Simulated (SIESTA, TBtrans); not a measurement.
# 1,2-ethanediamine between adatoms on two Cu(111) faces, 3 x 3 cell: electron transport, first of a series, part 3 of 3

How does the conductance change along a series of junctions, the first being 1,2-ethanediamine between adatoms on two Cu(111) faces, 3 x 3 cell? The current runs along the third cell vector; the first and last atoms are layers of the leads.

SIESTA 5.4.2 and TBtrans 5.4.2; PBE, numerical atomic orbitals (SZP), PseudoDojo norm-conserving files converted to PSML; Green functions with half-infinite leads (the session's first sound run).

So far, conductance (G₀): step 4 (transmission at zero bias, 86 atoms, case carbon atoms 2) 0.0159. Also open channels of the lead: step 4 7.31.

In doubt: a PseudoDojo file used here is known to give poor structures and forces (steps 4, 6, 7, 8, 9, 10), which bears on pressures, cells, forces and phonons.

**6. Transmission at zero bias, 92 atoms, case carbon atoms 4**

This step: PBE, numerical atomic orbitals (SZP), PseudoDojo norm-conserving files converted to PSML; Hamiltonian of the periodic cell between leads' self-energies (TBtrans 5.4.2).

File TBT.fdf:

```
TS.Voltage 0 eV
TBT.HS DEV.TSHS
%block TBT.k
  4 0 0 0.0
  0 4 0 0.0
  0 0 1 0.0
%endblock TBT.k
%block TBT.Contour.line
  from -1.02 eV to 1.02 eV
  delta 0.04 eV
  method mid-rule
%endblock TBT.Contour.line
TBT.T.Bulk true
TBT.DOS.Gf true
TBT.T.Eig 3
TBT.Elecs.Eta 0.0001 eV
%include DEV.fdf
```

Started as:

```console
$ OMP_NUM_THREADS=1 mpirun -n 4 tbtrans TBT.fdf > s1.tbt0.out
```

What it wrote:

```text
[set-up: chosen lines alone; mixer, timer, moment and ruler lines and repeats of a warning are left out throughout]
                           *  WELCOME TO TBtrans  *
reinit: Reading from file TBT.fdf
reinit: System Label: DEV
tbt: Number of transport k-points = 10
tbt: Electronic temperature (reference)             =  300.0000 K
tbt: No applied bias
tbt:           >> Electrodes <<
tbt: >> Left
tbt:   Chemical shift                               =    0.000000 eV
tbt:   Electronic temperature                       =  300.000000 K
[...]
tbt:   Electronic temperature                       =  300.000000 K
tbt:   Electrode self-energy imaginary Eta          =  0.1000E-03 eV
ts:              >> TBtrans contour <<
 Left principal cell is perfect!
 Right principal cell is perfect!
Region (38): [A]-device
  [ 28 -- 65 ]
  [ 1 -- 27 ]
  [ 28 -- 37 ]
  [ 66 -- 92 ]
  [ 47 -- 65 ]
Region (4): [TRI] device region
tbt: [memory] sum of electrode and sparse: 32.849 MB
tbt: Estimated file size of DEV.TBT.nc: 2.094 MB
[...]
Currents (ensure entire Fermi function window):
Left -> Right, V [V] / I [A]:  0.00000     V /  0.00000     A
Left -> Right, V [V] / P [W]:  0.00000     V /  0.00000     W
```

Wall time 9.5 min (4 MPI ranks of Arm Neoverse V1, shared host); peak memory 0.43 GiB.

One spin. Table of transmission by energy, zero at the Fermi level:

energy (eV), transmission and a bar from the least value:
```
   -1.000    0.00125 #######
   -0.960    0.00124 #######
   -0.880    0.00123 #######
   -0.840    0.00124 #######
   -0.800    0.00124 #######
   -0.720    0.00220 #################
   -0.680    0.00301 #########################
   -0.640    0.00292 ########################
   -0.560    0.00141 #########
   -0.520    0.00123 #######
   -0.440    0.00120 ######
   -0.400    0.00123 #######
   -0.360    0.00128 #######
   -0.280    0.00138 ########
   -0.240    0.00145 #########
   -0.200    0.00155 ##########
   -0.120    0.00189 ##############
   -0.080    0.00227 ##################
   -0.040    0.00346 ##############################
    0.000    0.00276 #######################
    0.040    0.00103 #####
    0.080    0.00076 ##
    0.120    0.00071 #
    0.200    0.00072 #
    0.240    0.00074 ##
    0.280    0.00075 ##
    0.360    0.00080 ##
    0.400    0.00082 ##
    0.440    0.00085 ###
    0.520    0.00091 ###
    0.560    0.00094 ####
    0.640    0.00101 ####
    0.680    0.00105 #####
    0.720    0.00110 #####
    0.800    0.00120 ######
    0.840    0.00125 #######
    0.880    0.00131 ########
    0.960    0.00059 
    1.000    0.00060
```

The conductance is 0.00222 G0, 0.14 times that of the case carbon atoms 2. That is a thermal mean; T at the Fermi level itself gives 0.00276 G0, and T(E) is not smooth near it. At the Fermi level one eigenchannel carries it, with T = 0.0028 (means over the transverse mesh).

**7. The junction at zero bias, 98 atoms, case carbon atoms 6**

This step: PBE, numerical atomic orbitals (SZP), PseudoDojo norm-conserving files converted to PSML; periodic run of the junction (SIESTA 5.4.2).

System of this step: 1,6-hexanediamine between adatoms on two Cu(111) faces, 3 x 3 cell. The cell holds 98 atoms: 74 Cu, 16 H, 2 N and 6 C. Its edges and angles: a = 7.722 Å, b = 7.722 Å, c = 30.222 Å, α = 90.0°, β = 90.0°, γ = 60.0°. Regions: left electrode layer, 27 atoms (27 Cu); scattering region, 44 atoms (20 Cu, 16 H, 2 N and 6 C); right electrode layer, 27 atoms (27 Cu). The structure's axis is c.

Changed here: carbon atoms 6.

File DEV.fdf:

```
SystemLabel DEV
NumberOfAtoms 98
NumberOfSpecies 4
%block ChemicalSpeciesLabel
  1 29 Cu
  2 1 H
  3 7 N
  4 6 C
%endblock ChemicalSpeciesLabel
LatticeConstant 1.0 Ang
%block LatticeVectors
  7.721606 0.000000 0.000000
  3.860803 6.687107 0.000000
  0.000000 0.000000 30.222298
%endblock LatticeVectors
AtomicCoordinatesFormat Ang
%block AtomicCoordinatesAndAtomicSpecies
  0.000000 0.000000 1.050777 1
  1.286934 2.229036 1.050777 1
  2.573869 4.458071 1.050777 1
  2.573869 0.000000 1.050777 1
  3.860803 2.229036 1.050777 1
  5.147737 4.458071 1.050777 1
  5.147737 0.000000 1.050777 1
  6.434672 2.229036 1.050777 1
  7.721606 4.458071 1.050777 1
  1.286934 0.743012 3.152332 1
  2.573869 2.972048 3.152332 1
  3.860803 5.201083 3.152332 1
  3.860803 0.743012 3.152332 1
  5.147737 2.972048 3.152332 1
  6.434672 5.201083 3.152332 1
  6.434672 0.743012 3.152332 1
  7.721606 2.972048 3.152332 1
  9.008540 5.201083 3.152332 1
  2.573869 1.486024 5.253887 1
  3.860803 3.715059 5.253887 1
  5.147737 5.944095 5.253887 1
  5.147737 1.486024 5.253887 1
  6.434672 3.715059 5.253887 1
  7.721606 5.944095 5.253887 1
  7.721606 1.486024 5.253887 1
  9.008540 3.715059 5.253887 1
  10.295475 5.944095 5.253887 1
  3.860803 2.229036 7.145287 1
  5.909534 2.243511 7.670027 2
  5.319086 1.909411 8.430610 3
[... 62 atom lines left out ...]
  5.147737 1.486024 29.171520 1
  6.434672 3.715059 29.171520 1
  7.721606 5.944095 29.171520 1
  7.721606 1.486024 29.171520 1
  9.008540 3.715059 29.171520 1
  10.295475 5.944095 29.171520 1
%endblock AtomicCoordinatesAndAtomicSpecies
XC.Functional GGA
XC.Authors PBE
PAO.BasisSize SZP
PAO.EnergyShift 0.01 Ry
PAO.SplitNorm 0.15
Mesh.Cutoff 300 Ry
ElectronicTemperature 300 K
Spin non-polarized
MaxSCFIterations 200
SCF.MustConverge true
SCF.DM.Tolerance 0.0001
SCF.H.Tolerance 0.001 eV
SCF.Mixer.Method Pulay
SCF.Mixer.Weight 0.05
SCF.Mixer.History 10
WriteMullikenPop 1
%block kgrid.MonkhorstPack
  4 0 0 0.0
  0 4 0 0.0
  0 0 2 0.0
%endblock kgrid.MonkhorstPack
%block TS.Elecs
  Left
  Right
%endblock TS.Elecs
%block TS.Elec.Left
  HS ELEC.TSHS
  chemical-potential Left
  semi-inf-direction -A3
  electrode-position 1
  bulk false
  Eta 0.0001 eV
  Out-of-core true
  tbt.Out-of-core false
%endblock TS.Elec.Left
%block TS.Elec.Right
  HS ELEC.TSHS
  chemical-potential Right
  semi-inf-direction +A3
  electrode-position end -1
  bulk false
  Eta 0.0001 eV
  Out-of-core true
  tbt.Out-of-core false
%endblock TS.Elec.Right
%block TS.ChemPots
  Left
  Right
%endblock TS.ChemPots
%block TS.ChemPot.Left
  mu V/2
  contour.eq
    begin
      C-Left
      T-Left
    end
%endblock TS.ChemPot.Left
%block TS.Contour.C-Left
  part circle
  from -130.0 eV + V/2 to -10 kT + V/2
  points 40
  method g-legendre
%endblock TS.Contour.C-Left
%block TS.Contour.T-Left
  part tail
  from prev to inf
  points 10
  method g-fermi
%endblock TS.Contour.T-Left
%block TS.ChemPot.Right
  mu -V/2
  contour.eq
    begin
      C-Right
      T-Right
    end
%endblock TS.ChemPot.Right
%block TS.Contour.C-Right
  part circle
  from -130.0 eV - V/2 to -10 kT - V/2
  points 40
  method g-legendre
%endblock TS.Contour.C-Right
%block TS.Contour.T-Right
  part tail
  from prev to inf
  points 10
  method g-fermi
%endblock TS.Contour.T-Right
TS.Elecs.Neglect.Principal true
TS.Contours.Eq.Pole 2.5 eV
%block TS.Contours.nEq
  neq
%endblock TS.Contours.nEq
%block TS.Contour.nEq.neq
  part line
  from -|V|/2 - 5 kT to |V|/2 + 5 kT
  delta 0.02 eV
  method mid-rule
%endblock TS.Contour.nEq.neq
SaveElectrostaticPotential true
DM.UseSaveDM true
SolutionMethod diagon
TS.HS.Save true
```

Atom lines that are left out differ too.

Started as:

```console
$ OMP_NUM_THREADS=1 mpirun -n 4 siesta DEV.fdf > s2.scf0.out
```

What it wrote:

```text
[...]
initatomlists: Number of atoms, orbitals, and projectors:     98  1098  1476
siesta: k-grid: Number of k-points = 23
Attempting to read DM from file... Failed...
InitMesh: MESH = 72 x 72 x 320 = 1658880
[...]
iscf     Eharris(eV)        E_KS(eV)     FreeEng(eV)     dDmax    Ef(eV) dHmax(eV)
[...]
scf:   29  -383469.723313  -383469.723320  -383469.799012  0.000049 -1.709460  0.002495
   scf:   30  -383469.723322  -383469.723321  -383469.799017  0.000073 -1.709791  0.001294
   scf:   31  -383469.723322  -383469.723322  -383469.799017  0.000013 -1.709897  0.001168
   scf:   32  -383469.723323  -383469.723322  -383469.799018  0.000019 -1.710051  0.000904
[...]
SCF Convergence by DM+H criterion
max |DM_out - DM_in|         :     0.0000194861
max |H_out - H_in|      (eV) :     0.0009035993
SCF cycle converged after 32 iterations
siesta:         Total = -383469.723322
siesta:         Fermi =      -1.710051
dhscf: Vacuum level (max, mean) =    1.302768    0.320703 eV
Job completed
```

Wall time 22 min (4 MPI ranks); peak memory 1.4 GiB.

The largest force on an atom between the electrode layers is 2.8 eV/Å, so this geometry lies well off its minimum at this level.

**8. T(E) at 0 V, 98 atoms, case carbon atoms 6**

This step: PBE, numerical atomic orbitals (SZP), PseudoDojo norm-conserving files converted to PSML; Hamiltonian of the periodic cell between leads' self-energies (TBtrans 5.4.2).

TBT.fdf is that of step 6.

Started as:

```console
$ OMP_NUM_THREADS=1 mpirun -n 4 tbtrans TBT.fdf > s2.tbt0.out
```

What it wrote:

```text
[set-up: chosen lines alone; mixer, timer, moment and ruler lines and repeats of a warning are left out throughout]
                           *  WELCOME TO TBtrans  *
reinit: Reading from file TBT.fdf
reinit: System Label: DEV
tbt: Number of transport k-points = 10
tbt: Electronic temperature (reference)             =  300.0000 K
tbt: No applied bias
tbt:           >> Electrodes <<
tbt: >> Left
tbt:   Chemical shift                               =    0.000000 eV
tbt:   Electronic temperature                       =  300.000000 K
[...]
tbt:   Electronic temperature                       =  300.000000 K
tbt:   Electrode self-energy imaginary Eta          =  0.1000E-03 eV
ts:              >> TBtrans contour <<
 Left principal cell is perfect!
 Right principal cell is perfect!
Region (44): [A]-device
  [ 28 -- 71 ]
  [ 1 -- 27 ]
  [ 28 -- 37 ]
  [ 72 -- 98 ]
  [ 53 -- 71 ]
Region (4): [TRI] device region
tbt: [memory] sum of electrode and sparse: 33.213 MB
tbt: Estimated file size of DEV.TBT.nc: 2.160 MB
[...]
Currents (ensure entire Fermi function window):
Left -> Right, V [V] / I [A]:  0.00000     V /  0.00000     A
Left -> Right, V [V] / P [W]:  0.00000     V /  0.00000     W
```

Wall time 9.5 min (4 MPI ranks); peak memory 0.43 GiB.

One spin. Table of transmission by energy, zero at the Fermi level:

energy (eV), transmission and a bar from the least value:
```
   -1.000    0.00004 
   -0.920    0.00005 #
   -0.880    0.00005 #
   -0.800    0.00005 #
   -0.720    0.00009 ###########
   -0.680    0.00011 ###############
   -0.640    0.00009 ###########
   -0.600    0.00007 ######
   -0.520    0.00006 ###
   -0.440    0.00006 ####
   -0.360    0.00006 #####
   -0.320    0.00007 ######
   -0.240    0.00008 ########
   -0.160    0.00009 ###########
   -0.120    0.00010 #############
   -0.040    0.00017 ##############################
    0.000    0.00013 #####################
    0.040    0.00007 #######
    0.120    0.00005 ###
    0.160    0.00005 ###
    0.240    0.00006 ###
    0.320    0.00006 ####
    0.360    0.00006 #####
    0.440    0.00007 ######
    0.520    0.00008 ########
    0.600    0.00008 ##########
    0.640    0.00009 ###########
    0.720    0.00010 #############
    0.800    0.00012 #################
    0.880    0.00014 #######################
    0.920    0.00010 #############
    1.000    0.00009 ###########
```

The conductance is 1.2e-4 G0, 0.0073 times that of the case carbon atoms 2. That is a thermal mean; T at the Fermi level itself gives 1.3e-4 G0, and T(E) is not smooth near it. At the Fermi level one eigenchannel carries it, with T = 1.3e-4 (means over the transverse mesh).

**9. Self-consistent junction, 0 V, 104 atoms, case carbon atoms 8**

This step: PBE, numerical atomic orbitals (SZP), PseudoDojo norm-conserving files converted to PSML; periodic run of the junction (SIESTA 5.4.2).

System of this step: 1,8-octanediamine between adatoms on two Cu(111) faces, 3 x 3 cell. The cell holds 104 atoms: 74 Cu, 20 H, 2 N and 8 C. Its edges and angles: a = 7.722 Å, b = 7.722 Å, c = 31.798 Å, α = 90.0°, β = 90.0°, γ = 60.0°. Regions: left electrode layer, 27 atoms (27 Cu); scattering region, 50 atoms (20 Cu, 20 H, 2 N and 8 C); right electrode layer, 27 atoms (27 Cu). The structure's axis is c.

Changed here: carbon atoms 8.

Edit DEV.fdf of step 7 so:

```diff
@@ -1,3 +1,3 @@
 SystemLabel DEV
-NumberOfAtoms 98
+NumberOfAtoms 104
 NumberOfSpecies 4
@@ -13,3 +13,3 @@
   3.860803 6.687107 0.000000
-  0.000000 0.000000 30.222298
+  0.000000 0.000000 31.797976
 %endblock LatticeVectors
@@ -45,11 +45,11 @@
   3.860803 2.229036 7.145287 1
-  5.909534 2.243511 7.670027 2
-  5.319086 1.909411 8.430610 3
-[... 62 atom lines left out ...]
-  5.147737 1.486024 29.171520 1
-  6.434672 3.715059 29.171520 1
-  7.721606 5.944095 29.171520 1
-  7.721606 1.486024 29.171520 1
-  9.008540 3.715059 29.171520 1
-  10.295475 5.944095 29.171520 1
+  2.138112 1.281013 8.162052 2
+  2.009908 2.895211 8.352370 2
+[... 68 atom lines left out ...]
+  5.147737 1.486024 30.747199 1
+  6.434672 3.715059 30.747199 1
+  7.721606 5.944095 30.747199 1
+  7.721606 1.486024 30.747199 1
+  9.008540 3.715059 30.747199 1
+  10.295475 5.944095 30.747199 1
 %endblock AtomicCoordinatesAndAtomicSpecies
```

Atom lines that are left out differ too.

Started as:

```console
$ OMP_NUM_THREADS=1 mpirun -n 4 siesta DEV.fdf > s3.scf0.out
```

What it wrote:

```text
[...]
initatomlists: Number of atoms, orbitals, and projectors:    104  1132  1512
siesta: k-grid: Number of k-points = 23
Attempting to read DM from file... Failed...
InitMesh: MESH = 72 x 72 x 360 = 1866240
[...]
iscf     Eharris(eV)        E_KS(eV)     FreeEng(eV)     dDmax    Ef(eV) dHmax(eV)
[...]
scf:   26  -383858.165462  -383858.165455  -383858.243712  0.000041 -1.824420  0.002453
   scf:   27  -383858.165461  -383858.165458  -383858.243713  0.000015 -1.824609  0.001346
   scf:   28  -383858.165462  -383858.165460  -383858.243714  0.000021 -1.824789  0.001242
   scf:   29  -383858.165462  -383858.165461  -383858.243714  0.000020 -1.824899  0.000536
[...]
SCF Convergence by DM+H criterion
max |DM_out - DM_in|         :     0.0000202932
max |H_out - H_in|      (eV) :     0.0005355402
SCF cycle converged after 29 iterations
siesta:         Total = -383858.165461
siesta:         Fermi =      -1.824899
dhscf: Vacuum level (max, mean) =    1.216870    0.453168 eV
Job completed
```

Wall time 21 min (4 MPI ranks); peak memory 1.5 GiB.

The largest force on an atom between the electrode layers is 2.6 eV/Å, so this geometry lies well off its minimum at this level.

**10. Transmission at zero bias, 104 atoms, case carbon atoms 8**

This step: PBE, numerical atomic orbitals (SZP), PseudoDojo norm-conserving files converted to PSML; Hamiltonian of the periodic cell between leads' self-energies (TBtrans 5.4.2).

TBT.fdf is that of step 8.

Started as:

```console
$ OMP_NUM_THREADS=1 mpirun -n 4 tbtrans TBT.fdf > s3.tbt0.out
```

What it wrote:

```text
[set-up: chosen lines alone; mixer, timer, moment and ruler lines and repeats of a warning are left out throughout]
                           *  WELCOME TO TBtrans  *
reinit: Reading from file TBT.fdf
reinit: System Label: DEV
tbt: Number of transport k-points = 10
tbt: Electronic temperature (reference)             =  300.0000 K
tbt: No applied bias
tbt:           >> Electrodes <<
tbt: >> Left
tbt:   Chemical shift                               =    0.000000 eV
tbt:   Electronic temperature                       =  300.000000 K
[...]
tbt:   Electronic temperature                       =  300.000000 K
tbt:   Electrode self-energy imaginary Eta          =  0.1000E-03 eV
ts:              >> TBtrans contour <<
 Left principal cell is perfect!
 Right principal cell is perfect!
Region (50): [A]-device
  [ 28 -- 77 ]
  [ 1 -- 27 ]
  [ 28 -- 37 ]
  [ 78 -- 104 ]
  [ 59 -- 77 ]
Region (4): [TRI] device region
tbt: [memory] sum of electrode and sparse: 33.555 MB
tbt: Estimated file size of DEV.TBT.nc: 2.227 MB
[...]
Currents (ensure entire Fermi function window):
Left -> Right, V [V] / I [A]:  0.00000     V /  0.00000     A
Left -> Right, V [V] / P [W]:  0.00000     V /  0.00000     W
```

Wall time 9.5 min (4 MPI ranks); peak memory 0.43 GiB.

One spin. The transmission by energy, zero at the Fermi level:

energy (eV), transmission and a bar:
```
   -1.000    0.00000 
   -0.960    0.00000 
   -0.880    0.00000 
   -0.840    0.00000 #
   -0.800    0.00000 #
   -0.720    0.00000 ####
   -0.680    0.00000 #####
   -0.640    0.00000 ####
   -0.560    0.00000 ##
   -0.520    0.00000 ##
   -0.440    0.00000 ##
   -0.400    0.00000 ###
   -0.360    0.00000 ###
   -0.280    0.00000 ####
   -0.240    0.00000 #####
   -0.200    0.00000 #####
   -0.120    0.00000 ########
   -0.080    0.00000 ###########
   -0.040    0.00000 ##################
    0.000    0.00000 ##############
    0.040    0.00000 ######
    0.080    0.00000 #####
    0.120    0.00000 ####
    0.200    0.00000 ####
    0.240    0.00000 #####
    0.280    0.00000 #####
    0.360    0.00000 ######
    0.400    0.00000 #######
    0.440    0.00000 #######
    0.520    0.00000 #########
    0.560    0.00000 ##########
    0.640    0.00000 ############
    0.680    0.00000 ##############
    0.720    0.00000 ################
    0.800    0.00000 #####################
    0.840    0.00000 ########################
    0.880    0.00000 ##############################
    0.960    0.00000 #################
    1.000    0.00000 #################
```

The conductance is 1.8e-6 G0, 1.1e-4 times that of the case carbon atoms 2. That is a thermal mean; T at the Fermi level itself gives 2.2e-6 G0, and T(E) is not smooth near it. At the Fermi level one eigenchannel carries it, with T = 2.2e-6 (means over the transverse mesh).

**11. The series together**

The series side by side:

| case | conductance (G₀) |
| --- | --- |
| carbon atoms 2 | 0.01593 |
| carbon atoms 4 | 0.002218 |
| carbon atoms 6 | 1.17e-4 |
| carbon atoms 8 | 1.82e-6 |

The runs together. Transmission against energy, zero at the Fermi level:

| energy (eV) | carbon atoms 2 | carbon atoms 4 | carbon atoms 6 | carbon atoms 8 |
| --- | --- | --- | --- | --- |
| -1.000 | 0.00802 | 0.00125 | 4.3e-5 | 1.4e-7 |
| -0.920 | 0.00796 | 0.00123 | 4.5e-5 | 1.7e-7 |
| -0.840 | 0.00810 | 0.00124 | 4.8e-5 | 2.2e-7 |
| -0.760 | 0.0103 | 0.00157 | 6.3e-5 | 3.7e-7 |
| -0.680 | 0.0181 | 0.00301 | 1.1e-4 | 8.6e-7 |
| -0.600 | 0.0125 | 0.00197 | 7.0e-5 | 4.9e-7 |
| -0.520 | 0.00841 | 0.00123 | 5.7e-5 | 4.3e-7 |
| -0.440 | 0.00838 | 0.00120 | 5.9e-5 | 4.8e-7 |
| -0.360 | 0.00900 | 0.00128 | 6.3e-5 | 5.7e-7 |
| -0.280 | 0.00987 | 0.00138 | 7.0e-5 | 7.1e-7 |
| -0.200 | 0.0111 | 0.00155 | 8.1e-5 | 9.0e-7 |
| -0.120 | 0.0137 | 0.00189 | 9.9e-5 | 1.3e-6 |
| -0.040 | 0.0247 | 0.00346 | 1.7e-4 | 2.8e-6 |
| 0.000 | 0.0196 | 0.00276 | 1.3e-4 | 2.2e-6 |
| 0.040 | 0.00762 | 0.00103 | 7.1e-5 | 1.0e-6 |
| 0.120 | 0.00545 | 7.1e-4 | 5.4e-5 | 7.4e-7 |
| 0.200 | 0.00558 | 7.2e-4 | 5.5e-5 | 7.6e-7 |
| 0.280 | 0.00594 | 7.5e-4 | 5.8e-5 | 8.5e-7 |
| 0.360 | 0.00638 | 8.0e-4 | 6.3e-5 | 9.8e-7 |
| 0.440 | 0.00691 | 8.5e-4 | 6.9e-5 | 1.2e-6 |
| 0.520 | 0.00752 | 9.1e-4 | 7.6e-5 | 1.4e-6 |
| 0.600 | 0.00823 | 9.7e-4 | 8.4e-5 | 1.7e-6 |
| 0.680 | 0.00907 | 0.00105 | 9.4e-5 | 2.1e-6 |
| 0.760 | 0.0101 | 0.00114 | 1.1e-4 | 2.7e-6 |
| 0.840 | 0.0113 | 0.00125 | 1.3e-4 | 3.6e-6 |
| 0.880 | 0.0119 | 0.00131 | 1.4e-4 | 4.4e-6 |
| 0.920 | 0.00550 | 6.5e-4 | 9.6e-5 | 3.0e-6 |
| 1.000 | 0.00527 | 6.0e-4 | 8.8e-5 | 2.6e-6 |

**12. The series**

This step: conductance over a series of junctions (SIESTA post-processed).

The members are gathered to read the trend.

Conductance against carbon atoms:

| carbon atoms | conductance (G0 = 2e²/h, a cell) |
| --- | --- |
| 2.00 | 0.0159 |
| 4.00 | 0.00222 |
| 6.00 | 1.2e-4 |
| 8.00 | 1.8e-6 |

**13. Summary of results**

```
conductance, carbon atoms 2 : 0.0159 G₀
conductance, carbon atoms 8 : 1.8e-6 G₀
```

In words: The conductance goes from 0.0159 to 1.8e-6 G0 as the number of carbon atoms goes from 2 to 8, falling at every step. Members with gauche bonds break the series, and too few are left for a fit. The geometry stands as built, unrelaxed; at zero bias the first case bears forces up to 2.3 eV/Å on atoms away from the electrode layers. Semilocal functionals misplace molecular levels, as a rule towards the Fermi level. The lower face lies in the electrode layer itself, so the junction's own Hamiltonian is kept there and the leads enter by their self-energies alone. The chain of the case carbon atoms 8 holds at least one gauche torsion along the backbone. In the case carbon atoms 4 T(E) doesn't run one way near the Fermi level; it lies from 7.6e-4 to 0.0035 within 0.08 eV. The transverse mesh and the energy step were not refined, so the conductance is not shown to be converged. Of the session's 16 records, 6 are not shown: repeated electrode runs and relaxations, cycles of the same form as earlier ones, some side tests of settings, or summaries that rest on unsound runs.

[Logs are printed without paths, hosts, clocks, repeated set-up lines and the standing remarks that a program may print on its own settings, such as how far it seeks lower states.]

[Hosts, paths, dates, database ids (printed as entryN), source tags and the programs' standing remarks are cut or masked in the printed files.]

[The hand estimate by Mott's formula is printed only where it lies within 25 % of the full integral.]
